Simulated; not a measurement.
# Lattice dynamics of AgBr (model cell, started as NiAs type), part 2 of 3

Aim: the vibrations of AgBr (model cell, started as NiAs type), their spectra, and whether the structure is stable.

DFT PBE, scalar-relativistic, plane waves, PAW; PAW set soft_1.

So far: The structure; Relaxation.

The structure was built from a prototype and need not be the compound's stable phase.

## (3) Relaxing to small forces for the phonons, k-mesh 6×6×4

Phonons need a cell at rest on their own settings, so the relaxation is repeated with tight tolerances on forces and stress on the k mesh and occupations of the first response run.

The input, input.yaml:

```yaml
crystal:
  lattice:
    - [4.268984003, 0.0, 0.0]
    - [-2.1344920015, 3.6970485949, 0.0]
    - [0.0, 0.0, 6.3561616376]
  atoms:
    - { symbol: Ag, position: [0.0, 0.0, 0.0] }
    - { symbol: Ag, position: [0.0, 0.0, 0.5] }
    - { symbol: Br, position: [0.3333333333, 0.6666666667, 0.25] }
    - { symbol: Br, position: [0.6666666667, 0.3333333333, 0.75] }
kpoints:
  mp_grid: { grid: [6, 6, 4] }
hamiltonian:
  xc: pbe
  pseudopotentials: { kind: paw, paw: { folder: soft_1 } }
scf:
  occupations: { method: fixed }
output:
  forces: true
  stress: true
  eigenvalues: true
relax:
  adjacent_minimum: "off"
  f_tol: 0.001
  max_steps: 60
  cell: { stress_tol: 0.01 }
```

The run is started by

```console
$ dft run input.yaml --threads 4 --pin off --max-ram 10240MiB --backend cpu --events-out ev --progress --plain --runs-dir out
```

Numbers of over 12 decimals in the logs are rounded to 6 here.

The log of the run:

```text
[...]
Crystal: 4 atoms, lattice volume = 100.317 Å³
Basis set: ecut = 420 eV, 1959 PW (Γ), exchange–correlation on 60×60×90 points (8 copies of the dense FFT grid, shifted against one another)
Bands: 32, of which v1, the nominal top of the filled ones, is band 26 counted from 1 (25 counted from 0)
Symmetry: 24 space group operations
[...]
k-points: 21 of 144
[...]
--- Relaxed structure (3 steps of the walk, 3 accepted, 1 SCFs on fresh bases) ---
[...]
cell:  # Å, volume = 100.3380 Å³
    - [4.267253, 0, 0]
    - [-2.133627, 3.695550, 0]
    - [0, 0, 6.362652]
  atoms:
    - { symbol: Ag, position: [0, 0, 0] }
    - { symbol: Ag, position: [0, 0, 0.5] }
    - { symbol: Br, position: [0.333333, 0.666667, 0.25] }
    - { symbol: Br, position: [0.666667, 0.333333, 0.75] }
[key lines of the parts left out:]
SCF converged after 5 iterations
Free energy (F): -20748.885031 eV
Fermi energy:    7.126362 eV
P = ⅓ Tr σ = -0.0011 GPa (-0.011 kbar)
```

Wall time 3.4 s (4 threads of Arm Neoverse V2, shared host); peak memory 0.46 GiB.

Relaxation path:

```
step  energy less that of the first step (eV)  largest force component (eV/Å)  pressure (GPa)  volume (Å³)
   1                                   0.0000                          0.0000            0.00       100.32
   2                                   0.0000                          0.0000            0.00       100.33
   3                                   0.0000                          0.0000            0.00       100.34
  4*                                   0.0000                          0.0000            0.00       100.34
```

Relaxation steps marked * repeat the geometry before them on a plane-wave basis chosen anew for their cell, so energy and pressure can jump there.

Forces are held to the 24 operations that the run works with; a distortion that breaks them can't arise in this run.

```
conventional cell, symmetrised  before  after  change
                         a (Å)   4.269  4.267  -0.0 %
                         b (Å)   4.269  4.267  -0.0 %
                         c (Å)   6.356  6.363  +0.1 %
              volume (Å³/atom)   25.08  25.08  +0.0 %
```

Final coordinates:

```xyz
4
Lattice="4.2673 0.0000 0.0000 -2.1336 3.6955 0.0000 0.0000 0.0000 6.3627" Properties=species:S:1:pos:R:3 pbc="T T T"
Ag    0.0000    0.0000    0.0000
Ag    0.0000    0.0000    3.1813
Br    0.0000    2.4637    1.5907
Br    2.1336    1.2318    4.7720
```

This step gave:

| Quantity | Value |
| --- | --- |
| pressure | -0.001054 GPa |
| gap on the k-mesh | 0.6084 eV |
| direct gap on mesh | 0.6262 eV |

The forces vanish by symmetry and the pressure is -0.001 GPa, within the tolerances set. The cell now holds 25.08 Å³/atom.

## (4) A first phonon run

The phonons are first tried on the mesh that the gap suggested.

input.yaml, the sections that differ from step 3:

```yaml
crystal:
  lattice:
    - [4.2672530952, 0.0, 0.0]
    - [-2.1336265476, 3.6955495848, 0.0]
    - [0.0, 0.0, 6.3626524306]
  atoms:
    - { symbol: Ag, position: [0.0, 0.0, 0.0] }
    - { symbol: Ag, position: [0.0, 0.0, 0.5] }
    - { symbol: Br, position: [0.3333333333, 0.6666666667, 0.25] }
    - { symbol: Br, position: [0.6666666667, 0.3333333333, 0.75] }
output:
  eigenvalues: true
phonons:
  method: dfpt
  dielectric: true
  rigid_motions: translations
  raman: true
# kpoints, hamiltonian, scf: as in step 3
# relax: removed
```

The log of the run:

```text
[...]
Crystal: 4 atoms, lattice volume = 100.338 Å³
Basis set: ecut = 420 eV, 1959 PW (Γ), exchange–correlation on 60×60×96 points (8 copies of the dense FFT grid, shifted against one another)
Bands: 32, of which v1, the nominal top of the filled ones, is band 26 counted from 1 (25 counted from 0)
Symmetry: 24 space group operations
k-points: 47 of 144 (irreducible under 2 space group operations, time reversal used)
[...]
ω (cm⁻¹)  modes    IR ((D/Å)²/amu)  static Raman (Å⁴/amu)  depolarisation
[...]
56.71      2             0.0000                53.1541           0.750
         74.80      2             4.8888                 0.0000               —
         79.61      1             0.0000                 0.0000               —
         96.76      1             2.1146                 0.0000               —
        118.04      1             0.0000                 0.0000               —
[key lines of the parts left out:]
SCF converged after 10 iterations
Free energy (F): -20748.885031 eV
Fermi energy:    7.126363 eV
```

Wall time 4.6 min (4 threads); peak memory 1.8 GiB.

Numbers from this step:

| Quantity | Value |
| --- | --- |
| sum-rule residual before enforcement | 1.04e-4 eV/Å² |
| miss of the charge sum rule | 0.007143 e |
| estimated error of the dielectric tensor | 0.01720 |
| estimated error of the Born charges | 0.02440 e |
| point group | 6/mmm |
| highest optical mode at the zone centre (no LO-TO term) | 118.0 cm⁻¹ |
| lowest optical zone-centre mode | 41 cm⁻¹ |
| mean high-frequency dielectric constant | 5.941 |
| largest Born charge (third of the trace) | 1.523 e |
| mean static dielectric constant | 21.04 |
| top of the zone-centre spectrum with the field | 119.5 cm⁻¹ |

The highest optical mode at Γ without the field comes at 118.0 cm⁻¹, but the log warns of the mesh: “the force constants stand on the 6×6×4 k-mesh, whose period is 10.84 times the interband length at k = (0.0000, 0.0000, 0.0000), direct gap 0.626 eV, under 14: take them and everything formed from them as unconverged”.

## (5) Tight relaxation, k-mesh 9×9×6

The k mesh is raised to 9×9×6 since a zone-centre run on the first mesh warned that it was too coarse for the force constants, and the cell is relaxed again on it.

input.yaml, the sections that differ from step 4:

```yaml
kpoints:
  mp_grid: { grid: [9, 9, 6] }
output:
  forces: true
  stress: true
  eigenvalues: true
relax:
  adjacent_minimum: "off"
  f_tol: 0.001
  max_steps: 60
  cell: { stress_tol: 0.01 }
# crystal, hamiltonian, scf: as in step 4
# phonons: removed
```

The log of the run:

```text
[...]
Crystal: 4 atoms, lattice volume = 100.338 Å³
Basis set: ecut = 420 eV, 1959 PW (Γ), exchange–correlation on 60×60×90 points (8 copies of the dense FFT grid, shifted against one another)
Bands: 32, of which v1, the nominal top of the filled ones, is band 26 counted from 1 (25 counted from 0)
Symmetry: 24 space group operations
[...]
k-points: 48 of 486
[...]
--- Relaxed structure (1 steps of the walk, 1 accepted, 1 SCFs on fresh bases) ---
[...]
cell:  # Å, volume = 100.3380 Å³
    - [4.267253, 0.0, 0.0]
    - [-2.133627, 3.695550, 0.0]
    - [0.0, 0.0, 6.3626524306]
  atoms:
    - { symbol: Ag, position: [0.0, 0.0, 0.0] }
    - { symbol: Ag, position: [0.0, 0.0, 0.5] }
    - { symbol: Br, position: [0.333333, 0.666667, 0.25] }
    - { symbol: Br, position: [0.666667, 0.333333, 0.75] }
[key lines of the parts left out:]
SCF converged after 6 iterations
Free energy (F): -20748.885990 eV
Fermi energy:    7.117584 eV
P = ⅓ Tr σ = -0.0066 GPa (-0.066 kbar)
```

The job ended after 3.9 s (4 threads; peak memory 0.5 GiB).

Little changed from the start: no atom moved by 0.005 Å and no cell edge by 0.1 %.

This step gave:

| Item | Value |
| --- | --- |
| pressure | -0.006569 GPa |
| gap on the k-mesh | 0.6170 eV |
| direct gap on mesh | 0.6264 eV |

The forces vanish by symmetry and the pressure is -0.007 GPa, within the tolerances set. The cell now holds 25.08 Å³/atom.

## (6) Zone-centre response

The zone centre comes first: it holds the modes that light can see, as far as symmetry allows. The response to a homogeneous field gives the Born charges and the dielectric tensor, and its change with displacement the Raman tensors.

Changes to input.yaml since step 5:

```diff
@@ -18,9 +18,7 @@
 output:
-  forces: true
-  stress: true
   eigenvalues: true
-relax:
-  adjacent_minimum: "off"
-  f_tol: 0.001
-  max_steps: 60
-  cell: { stress_tol: 0.01 }
+phonons:
+  method: dfpt
+  dielectric: true
+  rigid_motions: translations
+  raman: true
```

The log of the run:

```text
[...]
Crystal: 4 atoms, lattice volume = 100.338 Å³
Basis set: ecut = 420 eV, 1959 PW (Γ), exchange–correlation on 60×60×96 points (8 copies of the dense FFT grid, shifted against one another)
Bands: 32, of which v1, the nominal top of the filled ones, is band 26 counted from 1 (25 counted from 0)
Symmetry: 24 space group operations
k-points: 140 of 486 (irreducible under 2 space group operations, time reversal used)
[...]
SCF iter   1: F=—  HF=-20749.666907 eV  |F-HF|=—  |Δ(HF+E_count)|=         —  Δρ=4.28e-2  dr2=2.48e0  ethr=3.10e-3  ⟨swp⟩=4.1  Hψ=14061  notcnv=0  defer=470
[...]
SCF iter  10: F=-20748.885990 eV  HF=-20748.885990 eV  |F-HF|=3.27e-11  |Δ(HF+E_count)|=  7.53e-10  Δρ=1.52e-7  dr2=2.21e-11  ethr=1.00e-12  ⟨swp⟩=12.1  Hψ=29420  notcnv=0
SCF 1 converged in 10 iterations: F = -20748.885990 eV  dr2 = 2.21e-11
[...]
NSCF: frozen V_eff on 4 k-points
[...]
Bands: 27, of which v1, the nominal top of the filled ones, is band 26 counted from 1 (25 counted from 0)
k-points: 90
[...]
Eigensolver: Dense (90 Hₖ)
SCF iter   1: F=—  HF=-20748.860675 eV  |F-HF|=—  |Δ(HF+E_count)|=         —  Δρ=3.02e-4  dr2=1.07e-5  ethr=1.00e-1
[...]
SCF iter   7: F=-20748.860710 eV  HF=-20748.860710 eV  |F-HF|=2.91e-11  |Δ(HF+E_count)|=  2.33e-10  Δρ=9.87e-8  dr2=1.46e-11  ethr=1.00e-12
SCF 1 converged in 7 iterations: F = -20748.860710 eV  dr2 = 1.46e-11
[...]
SCF converged after 10 iterations
Free energy (F): -20748.885990 eV
[...]
Internal energy: -20748.885990 eV  (E = F + TS)
E sigma→0 (E₀):  -20748.885990 eV
Fermi energy:    7.117586 eV
[...]
--- Band table (eV; the first three rows and the last of 140) ---
  k-point 0: bands = [... 22 lower, 5.7709, 5.8097, 7.1081, 7.1081, 7.7346, 10.7208, 14.0919, 14.0919, ... 2 higher]
  k-point 1: bands = [... 22 lower, 5.6465, 5.6714, 7.0400, 7.0400, 8.1850, 10.6823, 14.1134, 14.1496, ... 2 higher]
  k-point 2: bands = [... 22 lower, 6.1009, 6.1009, 6.8386, 6.8386, 9.0272, 10.4323, 14.2519, 14.3427, ... 2 higher]
  k-point 139: bands = [... 22 lower, 5.3560, 5.3560, 6.7152, 6.7152, 10.8108, 10.8108, 13.4439, 13.4439, ... 2 higher]
[...]
ASR residual: 1.126e-4 → 0.000e0 eV/Å²; symmetrization residual: 5.899e-6 eV/Å²
  ASR residual per site (eV/Å²): 1.13e-4 1.13e-4 3.73e-6 3.73e-6
[...]
ε∞ (high-frequency dielectric tensor):
        5.986312     0.000000     0.000000
       -0.000000     5.986312     0.000000
        0.000000     0.000000     5.848040
  ε⁰ (static dielectric tensor: ions relaxed, cell fixed):
       15.266539    -0.000000     0.000000
       -0.000000    15.266539     0.000000
        0.000000     0.000000    32.570519
  ε⁰ − ε∞ (ionic part):
        9.280227    -0.000000     0.000000
       -0.000000     9.280227     0.000000
        0.000000     0.000000    26.722479
[...]
Born effective charges Z* (e; rows j = field, columns β = displacement):
    site 0:
         1.55929    0.00000   -0.00000
        -0.00000    1.55929   -0.00000
        -0.00000    0.00000    1.44988
    site 1:
         1.55929    0.00000    0.00000
        -0.00000    1.55929    0.00000
         0.00000   -0.00000    1.44988
    site 2:
        -1.55929   -0.00000    0.00000
         0.00000   -1.55929    0.00000
         0.00000    0.00000   -1.44988
    site 3:
        -1.55929   -0.00000    0.00000
         0.00000   -1.55929    0.00000
         0.00000    0.00000   -1.44988
  Z* charge neutrality: 5.078e-3 e pre-enforcement
[...]
optical modes at Γ without the LO–TO term, one row a degenerate level:
      ω (cm⁻¹)  modes    IR ((D/Å)²/amu)  static Raman (Å⁴/amu)  depolarisation
         41.00      1             2.1131                 0.0000               —
         43.45      2             0.0000                 0.0000               —
         56.88      2             0.0000                53.0975           0.750
         74.82      2             4.8881                 0.0000               —
         79.55      1             0.0000                 0.0000               —
        117.99      1             0.0000                 0.0000               —
  optical modes at Γ + LO–TO along q̂ = [1.0000, 0.0000, 0.0000]:
      ω (cm⁻¹)  modes    IR ((D/Å)²/amu)  static Raman (Å⁴/amu)  depolarisation
         41.00      1             2.1131                 0.0000               —
         43.45      2             0.0000                 0.0000               —
         56.88      2             0.0000                53.0975           0.750
         74.82      1             2.4441                 0.0000               —
         79.55      1             0.0000                 0.0000               —
        117.99      1             0.0000                 0.0000               —
        119.49      1             2.4441                 0.0000               —
  optical modes at Γ + LO–TO along q̂ = [0.0000, 1.0000, 0.0000]:
      ω (cm⁻¹)  modes    IR ((D/Å)²/amu)  static Raman (Å⁴/amu)  depolarisation
         41.00      1             2.1131                 0.0000               —
         43.45      2             0.0000                 0.0000               —
         56.88      2             0.0000                53.0975           0.750
         74.82      1             2.4441                 0.0000               —
         79.55      1             0.0000                 0.0000               —
        117.99      1             0.0000                 0.0000               —
        119.49      1             2.4441                 0.0000               —
  optical modes at Γ + LO–TO along q̂ = [0.0000, 0.0000, 1.0000]:
      ω (cm⁻¹)  modes    IR ((D/Å)²/amu)  static Raman (Å⁴/amu)  depolarisation
         43.45      2             0.0000                 0.0000               —
         56.88      2             0.0000                53.0975           0.750
         74.82      2             4.8881                 0.0000               —
         79.55      1             0.0000                 0.0000               —
         96.76      1             2.1131                 0.0000               —
        117.99      1             0.0000                 0.0000               —
```

The job ended after 7.4 min (4 threads; peak memory 2.3 GiB; 29 min of CPU time).

In the SCF lines HF is the Harris–Foulkes energy and dr2 the Hartree energy of the density residual, in eV; the loop may stop once dr2 is under the threshold and the program's other checks hold. Hψ counts applications of the Hamiltonian.

Numbers from this step:

| Item | Value |
| --- | --- |
| sum-rule residual before enforcement | 1.13e-4 eV/Å² |
| miss of the charge sum rule | 0.005078 e |
| estimated error of the dielectric tensor | 0.02009 |
| estimated error of the Born charges | 0.02376 e |
| mean high-frequency dielectric constant | 5.940 |
| mean static dielectric constant | 21.03 |

Without the LO-TO term. Patterns of degenerate modes are one choice out of their space. Modes at Γ, with each element's share of the kinetic energy:

```
mode  frequency (cm⁻¹)  symmetry  Ag %  Br %
   1               0.0  acoustic    57    43
   2               0.0  acoustic    57    43
   3               0.0  acoustic    57    43
   4              41.0       A2u    43    57
   5              43.5       E2u   100     0
   6              43.5       E2u   100     0
   7              56.9       E2g     0   100
   8              56.9       E2g     0   100
   9              74.8       E1u    43    57
  10              74.8       E1u    43    57
  11              79.5       B2u   100     0
  12             118.0       B1g     0   100
```

Displacements in mode 4 (41.0 cm⁻¹), the largest set to 1:
```
Ag1  0.00  0.00 -0.74
Ag2  0.00  0.00 -0.74
Br3  0.00  0.00  1.00
Br4  0.00  0.00  1.00
```

Displacements in mode 10 (74.8 cm⁻¹), the largest set to 1:
```
Ag1 -0.74  0.00  0.00
Ag2 -0.74  0.00  0.00
Br3  1.00  0.00  0.00
Br4  1.00  0.00  0.00
```

Optical modes at the zone centre, without and with the macroscopic field of the longitudinal modes; each column is sorted by frequency, so a row need not hold one and the same mode. Modes with and without the field, by row:

```
rank among optical modes  no field (cm⁻¹)  q along (1, 0, 0) (cm⁻¹)  q along (0, 0, 1) (cm⁻¹)
                       1               41                        41                      43.5
                       2             43.5                      43.5                      43.5
                       3             43.5                      43.5                      56.9
                       4             56.9                      56.9                      56.9
                       5             56.9                      56.9                      74.8
                       6             74.8                      74.8                      74.8
                       7             74.8                      79.5                      79.5
                       8             79.5                       118                      96.8
                       9              118                     119.5                       118
```

Born charge (rows field, columns displacement) (e), principal values of the symmetric part by kind of site:

```
atom  atoms with these values    low  middle   high   mean
 Ag1                        2   1.45    1.56   1.56   1.52
 Br3                        2  -1.56   -1.56  -1.45  -1.52
```

In full for Ag1:

```
1.56 0.00 0.00
0.00 1.56 0.00
0.00 0.00 1.45
```

High-frequency dielectric tensor:

```
5.99 0.00 0.00
0.00 5.99 0.00
0.00 0.00 5.85
```

Static dielectric tensor (ions relaxed, fixed cell):

```
15.27  0.00  0.00
 0.00 15.27  0.00
 0.00  0.00 32.57
```

Transverse modes. Lines of the infrared spectrum (strongest = 100):

```
position (cm⁻¹)  label  relative intensity
             41    A2u                  43
             44    E2u                 0.0
             57    E2g                 0.0
             75    E1u                 100
             80    B2u                 0.0
            118    B1g                 0.0
```

Activity x (w_L - w)^4 (n + 1)/w, 532 nm, 300 K; the tensors are static ones, while 532 nm light lies above the computed direct gap, where resonance would change the heights; modes without the macroscopic field alone. Raman lines, with heights relative to the strongest:

```
position (cm⁻¹)  label  relative intensity
             41    A2u                 0.0
             44    E2u                 0.0
             57    E2g                 100
             75    E1u                 0.0
             80    B2u                 0.0
            118    B1g                 0.0
```

Before it was imposed, the acoustic sum rule was missed by 1.1e-4 eV/Å² and the charge sum rule by 0.0051 e. Small misses are needed for a sound result but don't prove that mesh and cutoff are converged. Against the first mesh the highest mode moved by -0.1 cm⁻¹. The lowest optical mode is real, 41.0 cm⁻¹.

The log warns of the k mesh: “the force constants stand on the 9×9×6 k-mesh, whose period is 13.88 times the interband length at k = (0.0000, 0.0000, 0.0000), direct gap 0.626 eV, under 14: take them and everything formed from them as unconverged”.

(Part 2 of 3 ends here.)

[Logs are printed without paths, hosts, clocks, repeated set-up lines and the standing remarks that a program may print on its own settings, such as how far it seeks lower states.]

[Hosts, paths, dates, database ids (printed as entryN), source tags and the programs' standing remarks are cut or masked in the printed files.]
